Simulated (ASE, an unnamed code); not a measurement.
# CdSe/MgSe superlattice along [111] (30 atoms): geometry optimisation

How does CdSe/MgSe superlattice along [111] (30 atoms) relax, and what do bonds, charges and levels look like afterwards?

Method: Kohn-Sham DFT, PBE, PAW (set soft_2, large core), plane waves, in the unnamed code.

### Step 1. Starting point

The cell holds 30 atoms: 9 Cd, 15 Se and 6 Mg. Cell: a = 4.231 Å, b = 4.231 Å, c = 52.102 Å, α = 90.0°, β = 90.0°, γ = 120.0°. It derives from CdSe and MgSe. Zinc-blende lattice with in-plane constant 5.9835 Å; 3 periods of CdSe and 2 of MgSe along [111], 1 x 1 in-plane cells; the two parts stretched along z by 1.0267 and 0.9736; no plane holds both Cd and Mg; every coordinate displaced by a Gaussian of 0.07 Å. Regions: CdSe, 18 atoms (9 Cd and 9 Se); MgSe, 12 atoms (6 Mg and 6 Se).

What the set-up can't give: The cell is under 6 Å thick along two periodic directions, so every atom has periodic images of itself close by, which move with it and show among its neighbours and in g(r). The host structure and its lattice constant were typed by rule, without a check against the phase diagram.

### Step 2. Single point at the start

The forces at the start show how far the geometry lies from a minimum of this functional.

Input file input.yaml:

```yaml
crystal:
  lattice:
    - [4.23097, 0.0, 0.0]
    - [-2.11549, 3.66413, 0.0]
    - [0.0, 0.0, 52.10156]
  atoms:
    - { symbol: Cd, position: [0.98702, 0.00362, 0.00253] }
    - { symbol: Se, position: [0.99749, 0.97737, 0.05109] }
    - { symbol: Cd, position: [0.33397, 0.67804, 0.0674] }
    - { symbol: Se, position: [0.30909, 0.67219, 0.11683] }
    - { symbol: Cd, position: [0.66969, 0.3825, 0.13458] }
    - { symbol: Se, position: [0.68697, 0.34744, 0.18707] }
    - { symbol: Cd, position: [0.00358, 0.99313, 0.20462] }
    - { symbol: Se, position: [0.97024, 0.97734, 0.25475] }
    - { symbol: Cd, position: [0.3438, 0.64949, 0.27264] }
    - { symbol: Se, position: [0.30822, 0.66162, 0.32189] }
    - { symbol: Cd, position: [0.65945, 0.30801, 0.3409] }
    - { symbol: Se, position: [0.6546, 0.30271, 0.3899] }
    - { symbol: Cd, position: [1.0e-05, 0.01014, 0.409] }
    - { symbol: Se, position: [0.97752, 0.9804, 0.45975] }
    - { symbol: Cd, position: [0.31929, 0.65072, 0.47563] }
    - { symbol: Se, position: [0.36886, 0.70196, 0.52469] }
    - { symbol: Cd, position: [0.65504, 0.33325, 0.5428] }
    - { symbol: Se, position: [0.67289, 0.341, 0.59854] }
    - { symbol: Mg, position: [0.00628, 0.00319, 0.61328] }
    - { symbol: Se, position: [0.03314, 0.9949, 0.66351] }
    - { symbol: Mg, position: [0.31917, 0.66933, 0.67665] }
    - { symbol: Se, position: [0.35276, 0.67858, 0.72571] }
    - { symbol: Mg, position: [0.65048, 0.29657, 0.74282] }
    - { symbol: Se, position: [0.66666, 0.31904, 0.78829] }
    - { symbol: Mg, position: [0.02247, 0.02975, 0.80601] }
    - { symbol: Se, position: [0.95598, 0.94586, 0.8546] }
    - { symbol: Mg, position: [0.32109, 0.66615, 0.87144] }
    - { symbol: Se, position: [0.31382, 0.68556, 0.92019] }
    - { symbol: Mg, position: [0.67654, 0.3367, 0.93399] }
    - { symbol: Se, position: [0.64965, 0.34135, 0.98446] }
kpoints:
  mp_grid: { grid: [4, 4, 1] }
hamiltonian:
  xc: pbe
  pseudopotentials: { kind: paw, core: large }
scf:
  occupations: { method: gaussian, width: 0.025 }
output:
  forces: true
  stress: true
  populations: true
  dos:
    method: { smearing: { sigma: 0.08 } }
    de: 0.1
    projected:
      site_lists:
        Cd: [Cd]
        Mg: [Mg]
        Se: [Se]
        CdSe: [0, 1, 2, 3, 4, 5, 6, 7, 8, 9, 10, 11, 12, 13, 14, 15, 16, 17]
        MgSe: [18, 19, 20, 21, 22, 23, 24, 25, 26, 27, 28, 29]
  eigenvalues: true
```

Run with:

```
$ dft run input.yaml --threads 32 --pin off --max-ram 143360MiB --backend cuda --events-out ev --progress --plain --runs-dir out
```

Numbers of over 12 decimals in the logs are rounded to 6 here.

The program printed:

```text
Engine: dft, aarch64-unknown-linux-gnu
Pseudopotentials: kind: paw
Pseudopotential: Cd, paw, valence charge 20, recommended cutoff 420 eV (normal), Cd.paw
Pseudopotential: Se, paw, valence charge 6, recommended cutoff 420 eV (normal), Se.paw#standard-large-core
Pseudopotential: Mg, paw, valence charge 10, recommended cutoff 420 eV (normal), Mg.paw
[... 5 lines on functional and potentials left out ...]
device memory: the entry about to start is reckoned to put 23.4 GiB on a device that reports 182.5 GiB free
GPU FFT provider: cuFFT
GPU libraries: cuBLAS 13.8.1, cuFFT 12.4.0, cuSOLVER 12.3.2
GPU matrix products: emulated (plane waves: as basis.precision tells), large ones in fixed point in workspaces of 1.00 GiB
Crystal: 30 atoms, lattice volume = 807.721 Å³
Basis set: ecut = 420 eV, 15697 PW (Γ), exchange–correlation on 60×60×720 points (8 copies of the dense FFT grid, shifted against one another)
Bands: 198, of which v1, the nominal top of the filled ones, is band 165 counted from 1 (164 counted from 0)
Symmetry: 1 space group operations
Space group: P1 (ITA 1), of the structure as read, at distance tolerance 9.3e-5 Å
k-points: 10 of 16 (time reversal used)
[... 7 lines on functional and potentials left out ...]
Initial density: superposition of atomic densities (chi_scale 0.1, normalization cell, long waves 63 % of neutral atoms (reshape's long-wave potential 1.63 eV rms, cloud 2.64 Å wide))
Initial wavefunctions: pseudopotential atomic-orbital guess
GPU buffer pool allocated for 324000 grid points (all kernels)
GPU transforms: local potential and band sums: pruned to the plane-wave sphere, on 30×30×360
Functional: x = pbe(κ = 0.804, μ = 0.219515), c = pbe(β = 0.066725)
SCF iter   1: F=—  HF=-124531.935622 eV  |F-HF|=—  |Δ(HF+E_count)|=         —  Δρ=2.95e-2  dr2=9.04e0  ethr=3.10e-3  ⟨swp⟩=8.9  Hψ=8589  notcnv=0  defer=112
preconditioner: auto → LDOS  [insulator: Δε(μ)=0.033 eV  Ē_g=10.503 eV  σ=0.025 eV  W_gap=0.64  n_scr=200 (ndim 8)  ℏωp=18.9 eV  f_vac=0.019  D(μ)=3.68/eV (n_scr^D=14)  ε∞_Penn≈4.2  β→1.0]
SCF iter   2: F=—  HF=-124531.721751 eV  |F-HF|=—  |Δ(HF+E_count)|=   2.14e-1  Δρ=2.36e-2  dr2=4.11e0  ethr=2.74e-3  ⟨swp⟩=3.0  Hψ=4021  notcnv=0  defer=284
preconditioner: auto → Resta (q_TF=auto, 2.350 Å⁻¹)  ε∞=4.4  [insulator: Δε(μ)=0.132 eV  Ē_g=10.294 eV  σ=0.025 eV  W_gap=1.00  n_scr=200 (ndim 8)  ℏωp=18.9 eV  f_vac=0.080  D(μ)=0.01/eV (n_scr^D=0)  ε∞_Penn≈4.4  β→0.5]
SCF iter   3: F=—  HF=-124530.265631 eV  |F-HF|=—  |Δ(HF+E_count)|=    1.46e0  Δρ=4.39e-3  dr2=1.98e-1  ethr=1.25e-3  ⟨swp⟩=2.8  Hψ=3897  notcnv=0  defer=262
SCF iter   4: F=—  HF=-124530.250256 eV  |F-HF|=—  |Δ(HF+E_count)|=   1.54e-2  Δρ=1.71e-3  dr2=3.58e-2  ethr=6.00e-5  ⟨swp⟩=2.9  Hψ=3292  notcnv=0  defer=271
SCF iter   5: F=—  HF=-124530.261023 eV  |F-HF|=—  |Δ(HF+E_count)|=   1.08e-2  Δρ=5.00e-4  dr2=3.61e-3  ethr=1.09e-5  ⟨swp⟩=3.6  Hψ=2784  notcnv=0  defer=271
SCF iter   6: F=—  HF=-124530.257856 eV  |F-HF|=—  |Δ(HF+E_count)|=   3.17e-3  Δρ=1.94e-4  dr2=4.89e-4  ethr=1.10e-6  ⟨swp⟩=2.7  Hψ=3125  notcnv=0  defer=266
SCF iter   7: F=—  HF=-124530.260295 eV  |F-HF|=—  |Δ(HF+E_count)|=   2.44e-3  Δρ=5.46e-5  dr2=9.91e-5  ethr=1.48e-7  ⟨swp⟩=3.0  Hψ=3088  notcnv=0  defer=266
SCF iter   8: F=—  HF=-124530.265474 eV  |F-HF|=—  |Δ(HF+E_count)|=   5.18e-3  Δρ=2.09e-5  dr2=6.67e-6  ethr=3.00e-8  ⟨swp⟩=2.6  Hψ=2721  notcnv=0  defer=266
SCF iter   9: F=—  HF=-124530.265481 eV  |F-HF|=—  |Δ(HF+E_count)|=   7.03e-6  Δρ=9.68e-6  dr2=1.07e-6  ethr=2.02e-9  ⟨swp⟩=3.0  Hψ=3296  notcnv=0  defer=266
SCF iter  10: F=—  HF=-124530.265482 eV  |F-HF|=—  |Δ(HF+E_count)|=   5.62e-7  Δρ=5.28e-6  dr2=2.36e-7  ethr=3.26e-10  ⟨swp⟩=2.7  Hψ=3667  notcnv=0  defer=266
SCF iter  11: F=-124530.265482 eV  HF=-124530.265482 eV  |F-HF|=7.48e-9  |Δ(HF+E_count)|=   3.36e-8  Δρ=1.07e-6  dr2=1.40e-8  ethr=3.03e-11  ⟨swp⟩=17.8  Hψ=12106  notcnv=0
SCF 1 converged in 11 iterations: F = -124530.265482 eV  dr2 = 1.40e-8
  greatest PAW one-centre occupation: 1.000 electrons in one spin orbital (limit 2), on the Cd atom at site 14 (counted from 0), in its partial waves of l = 0
SCF converged after 11 iterations
Free energy (F): -124530.265482 eV
Harris-Foulkes:  -124530.265482 eV  (|F-HF|=7.48e-9)
Internal energy: -124530.265482 eV  (E = F + TS)
E sigma→0 (E₀):  -124530.265482 eV
Fermi energy:    6.138553 eV
--- Per-component energies (eV) ---
  E_band       = -7014.021727
  E_kinetic    = 6539.433731
  E_local      = -102429.425921  (includes V_loc(G=0)·N_el)
  E_nonlocal   = 1670.223046
  E_hartree    = 47911.769586
  E_xc         = -4641.074401
  E_vxc        = -3468.103501  (∫ρ·V_xc dr)
  E_paw        = -71564.990972  (= ΣΔE_a)
  E_vpaw       = -5149.689115  (= ΣTr[D̂ρ^β])
  E_aug_tail   = 0.000117  (compensation charges beyond the density's cutoff)
  E_ewald      = -2016.200666
  E_smearing   = -0.000000  (= −TS)
  E_closure    = -0.000000  (closes the sum)
  Σ components = -124530.265482   (vs F -124530.265482, Δ=0.00e0)
--- Forces (eV/Å), atoms counted from 1 ---
[... 30 lines of forces left out ...]
  max |Σ_I F_I| component: 1.30e-5 eV/Å
--- Stress (GPa, compression-positive) ---
        4.388070       0.010140      -0.064671
        0.010140       3.774958      -0.141901
       -0.064671      -0.141901       3.591208
  P = ⅓ Tr σ = 3.9181 GPa (39.181 kbar)
--- Band table (eV; the first three rows and the last of 10) ---
--- Löwdin populations: 30 sites ---
  site symbol       q [e]
[... 30 lines, one an atom, left out ...]
  spilling = 0.007710 (of n_electrons = 330.000000)
```

Run time: 2.5 s. Hardware: 1 × NVIDIA GB200 with 32 threads of Arm Neoverse V2, shared host; peak memory 1.6 GiB; 10 s of CPU time.

In the SCF lines HF is the Harris–Foulkes energy and dr2 the Hartree energy of the density residual, in eV; the loop may stop once dr2 is under the threshold and the program's other checks hold. Hψ counts applications of the Hamiltonian.

That memory is the host's; the program planned up to 23.4 GiB on the GPU. Forces of this run were stored rounded, and per-atom blocks of the log weren't kept.

The program notes that potentials were chosen by core size.

Read from the output:

```yaml
free_energy: -124530.2655 eV
free_energy_per_atom: -4151.0088 eV/atom
scf_cycles: 11
pressure: 3.918 GPa
r_m_s_force_component: 0.5696 eV/Å
longest_force: 1.814 eV/Å
fermi_energy: 6.139 eV
spacing_of_highest_filled_and_lowest_empty_level: 0.5969 eV
spilling_of_the_projection: 0.00771
```

The r.m.s. force component of 0.57 eV/Å and the pressure of 3.9 GPa set the starting point.

Length of the force by element:

```
element  coordination  atoms  mean length of the force (eV/Å)  spread  least  most
     Cd           all      9                            0.760   0.299  0.266  1.34
     Mg           all      6                            0.999   0.527  0.276  1.69
     Se           all     15                            0.959   0.343  0.553  1.81
```

### Step 3. Relaxation

The atoms are relaxed in the fixed cell, aiming at the force tolerance of the input.

input.yaml, the sections that differ from step 2:

```yaml
output:
  forces: true
relax:
  f_tol: 0.05
  max_steps: 200
# crystal, kpoints, hamiltonian, scf: as in step 2
```

The program printed:

```text
[...]
GPU FFT provider: cuFFT
GPU libraries: cuBLAS 13.8.1, cuFFT 12.4.0, cuSOLVER 12.3.2
[...]
Crystal: 30 atoms, lattice volume = 807.721 Å³
Basis set: ecut = 420 eV, 15697 PW (Γ), exchange–correlation on 60×60×720 points (8 copies of the dense FFT grid, shifted against one another)
Bands: 198, of which v1, the nominal top of the filled ones, is band 165 counted from 1 (164 counted from 0)
Symmetry: 1 space group operations
[...]
k-points: 10 of 16 (time reversal used)
[...]
GPU buffer pool allocated for 324000 grid points (all kernels)
[...]
SCF iter   1: F=—  HF=-124531.935621 eV  |F-HF|=—  |Δ(HF+E_count)|=         —  Δρ=2.95e-2  dr2=9.04e0  ethr=3.10e-3  ⟨swp⟩=8.9  Hψ=8589  notcnv=0  defer=112
[...]
SCF iter   8: F=-124530.265478 eV  HF=-124530.265474 eV  |F-HF|=4.04e-6  |Δ(HF+E_count)|=   1.74e-5  Δρ=2.03e-5  dr2=6.67e-6  ethr=1.89e-8  ⟨swp⟩=3.0  Hψ=7240  notcnv=0
SCF 1 converged in 8 iterations: F = -124530.265478 eV  dr2 = 6.67e-6
[...]
relax step   1: F+E_penalty+E_count = -124530.26547812 eV  Δ(F+E_penalty+E_count) = +0.000e0 eV  max|allowed force component| = 1.608e0 eV/Å  Δτ_max = 0.0000 Å  (8 SCF iters, dr2 threshold 6.25e-5 eV, accepted)
[...]
relax step   2: F+E_penalty+E_count = -124531.47203621 eV  Δ(F+E_penalty+E_count) = -1.207e0 eV  max|allowed force component| = 6.923e-1 eV/Å  Δτ_max = 0.1948 Å  (5 SCF iters, dr2 threshold 1.00e-4 eV, accepted)
[...]
relax step   3: F+E_penalty+E_count = -124531.64351520 eV  Δ(F+E_penalty+E_count) = -1.715e-1 eV  max|allowed force component| = 7.128e-2 eV/Å  Δτ_max = 0.1129 Å  (5 SCF iters, dr2 threshold 3.00e-5 eV, accepted)
[...]
relax step   4: F+E_penalty+E_count = -124531.64759417 eV  Δ(F+E_penalty+E_count) = -4.079e-3 eV  max|allowed force component| = 2.306e-2 eV/Å  Δτ_max = 0.0338 Å  (7 SCF iters, accepted)
SCF converged after 7 iterations
Free energy (F): -124531.647594 eV
[...]
Internal energy: -124531.647594 eV  (E = F + TS)
E sigma→0 (E₀):  -124531.647594 eV
Fermi energy:    6.189880 eV
[...]
--- Forces (eV/Å), atoms counted from 1 ---
[... 30 lines of forces left out ...]
  max |Σ_I F_I| component: 4.00e-5 eV/Å
--- Relaxed structure (4 steps of the walk, 4 accepted, 0 SCFs on fresh bases) ---
  F+E_penalty+E_count = -124531.64759417 eV   max|allowed force component| = 2.306e-2 eV/Å
  atoms:
[... 30 atom lines left out ...]
```

It took 3.7 s on 1 × NVIDIA GB200 with 32 threads; peak memory 1.2 GiB.

That memory is the host's; the program planned up to 19.4 GiB on the GPU.

The steps of the relaxation:

```
step  energy less that of the first step (eV)  largest force component (eV/Å)
   1                                   0.0000                          1.6080
   2                                  -1.2066                          0.6923
   3                                  -1.3780                          0.0713
   4                                  -1.3821                          0.0231
```

The atoms that moved most (Å):

```
atom      dx      dy      dz  length
Se16  -0.073  -0.125   0.211   0.256
Cd17   0.052   0.006   0.217   0.223
 Cd5   0.056  -0.169   0.095   0.202
Se26   0.052   0.186  -0.053   0.200
Se20  -0.147   0.009  -0.121   0.191
Se28   0.093  -0.071  -0.130   0.175
Mg23   0.002   0.126  -0.117   0.172
Se30   0.057  -0.030  -0.153   0.166
```

Final coordinates:

```xyz
30
Lattice="4.2310 0.0000 0.0000 -2.1155 3.6641 0.0000 0.0000 0.0000 52.1016" Properties=species:S:1:pos:R:3 pbc="T T T"
Cd    4.1985   -0.0009   -0.0182
Se    2.0816    3.6674    2.6035
Cd   -0.0339    2.4460    3.5424
Se   -0.0340    2.4526    6.1662
Cd    2.0806    1.2325    7.1072
Se    2.1027    1.2138    9.7300
Cd   -2.1272    3.6564   10.6709
Se    2.1052    3.6473   13.2942
Cd   -0.0092    2.4253   14.2341
Se   -0.0120    2.4196   16.8575
Cd    2.1034    1.1976   17.7969
Se    2.1072    1.2014   20.4207
Cd   -0.0082   -0.0199   21.3601
Se    2.1081    3.6458   23.9850
Cd   -0.0077    2.4236   24.9238
Se    0.0027    2.4469   27.5482
Cd    2.1185    1.2270   28.4980
Se    2.1179    1.2135   31.1276
Mg    0.0025   -0.0081   31.9023
Se   -2.1111    3.6546   34.4485
Mg    0.0043    2.4332   35.2436
Se    0.0111    2.4339   37.7898
Mg    2.1266    1.2123   38.5849
Se    2.1184    1.2173   41.1316
Mg    0.0028   -0.0039   41.9266
Se    2.0961    3.6517   44.4734
Mg   -0.0200    2.4304   45.2669
Se   -0.0292    2.4410   47.8136
Mg    2.0857    1.2198   48.5977
Se    2.0832    1.2205   51.1392
```

The relaxation changed the energy by -46.1 meV/atom, and atoms moved by 0.14 Å r.m.s., 0.26 Å at most.

### Step 4. Structure statistics after relaxation

Bonds before and after, by the cutoffs listed below:

```
 pair  bonds before  bonds after  mean before (Å)  mean after (Å)  spread before (Å)  spread after (Å)
Se-Cd            36           36            2.619           2.619              0.095             0.003
Se-Mg            24           24            2.570           2.562              0.111             0.010
```

Density 4.82 g/cm³, 26.92 Å³ an atom.

Pair distribution functions g(r), in bins of 0.2 Å:

```
r (Å)  total  Se-Se  Se-Cd  Se-Mg  Cd-Cd  Cd-Mg  Mg-Mg
 2.50   2.61   0.00   0.00  13.05   0.00   0.00   0.00
 2.70   3.73   0.00  12.45   0.00   0.00   0.00   0.00
 2.90   0.00   0.00   0.00   0.00   0.00   0.00   0.00
 3.10   0.00   0.00   0.00   0.00   0.00   0.00   0.00
 3.30   0.00   0.00   0.00   0.00   0.00   0.00   0.00
 3.50   0.00   0.00   0.00   0.00   0.00   0.00   0.00
 3.70   0.00   0.00   0.00   0.00   0.00   0.00   0.00
 3.90   0.00   0.00   0.00   0.00   0.00   0.00   0.00
 4.10   1.50   3.02   0.00   0.00   0.00   1.02  15.70
 4.30   5.67  11.32   0.00   0.00  22.20   0.97  18.00
 4.50   0.00   0.00   0.00   0.00   0.00   0.00   0.00
 4.70   0.19   0.00   0.00   0.94   0.00   0.00   0.00
 4.90   4.32   0.00   7.90   9.73   0.00   0.00   0.00
 5.10   0.71   0.00   2.36   0.00   0.00   0.00   0.00
 5.30   0.00   0.00   0.00   0.00   0.00   0.00   0.00
 5.50   0.00   0.00   0.00   0.00   0.00   0.00   0.00
 5.70   0.00   0.00   0.00   0.00   0.00   0.00   0.00
 5.90   0.75   1.47   0.00   0.00   0.00   0.67   7.61
 6.10   1.03   2.11   0.00   0.00   5.20   0.33   0.00
 6.30   0.42   0.00   0.00   2.11   0.00   0.00   0.00
 6.50   1.82   0.00   3.36   4.04   0.00   0.00   0.00
 6.70   0.78   0.00   2.58   0.00   0.00   0.00   0.00
 6.90   0.00   0.00   0.00   0.00   0.00   0.00   0.00
 7.10   0.42   0.85   0.00   0.00   0.00   0.35   4.23
 7.30   3.66   7.35   0.00   0.00  10.40   2.00  16.10
 7.50   0.74   1.37   0.00   0.26   3.51   0.32   0.00
 7.70   1.74   0.00   2.37   5.16   0.00   0.00   0.00
 7.90   0.96   0.00   2.96   0.35   0.00   0.00   0.00
```

Bonds by pair of elements; cutoffs follow the first minimum of g(r), held within bounds set by covalent radii, and pairs that aren't listed don't count as bonded:

```
pair A-B  cutoff (Å)  bonds  mean length (Å)  spread (Å)  shortest (Å)  B about A  A about B
   Se-Cd        3.02     36             2.62       0.003          2.62        2.4          4
   Se-Mg        2.98     24             2.56        0.01          2.54        1.6          4
```

How many atoms have how many bonded neighbours:

```
element  mean   4
     Cd     4   9
     Mg     4   6
     Se     4  15
```

Bond angles, per cent of each kind in bins of 5°:

```
angle (°)  Se-Cd-Se  Cd-Se-Cd  Se-Mg-Se  Mg-Se-Mg
  105–110      50.0      52.9      50.0      45.5
  110–115      50.0      47.1      50.0      54.5
```

Bond angles (no mean is given where the spread exceeds 20°):

```
   angle  count  mean (°)  spread (°)
Se-Cd-Se     54       109         1.6
Cd-Se-Cd     51       109         1.6
Se-Mg-Se     36       109         1.6
Mg-Se-Mg     33       110         1.5
Cd-Se-Mg      6       109         1.8
```

Rings of the network by King's shortest-path rule, up to 12 atoms, one path for each pair of neighbours; H, halogens, alkali and alkaline-earth atoms are left out, and the last column divides by all other atoms, bonded or not:

```
ring size (atoms)  rings  per network atom
                6     32              1.33
```

By these cutoffs all Cd atoms have 4, all Mg atoms have 4 and all Se atoms have 4 bonded neighbours. The Se-Cd-Se angle averages 109° with a spread of 1.6°. All rings counted have 6 atoms.

(Continued in part 2 of 2.)

[Logs are printed without paths, hosts, clocks, repeated set-up lines and the standing remarks that a program may print on its own settings, such as how far it seeks lower states.]

[Hosts, paths, dates, database ids (printed as entryN), source tags and the programs' standing remarks are cut or masked in the printed files.]
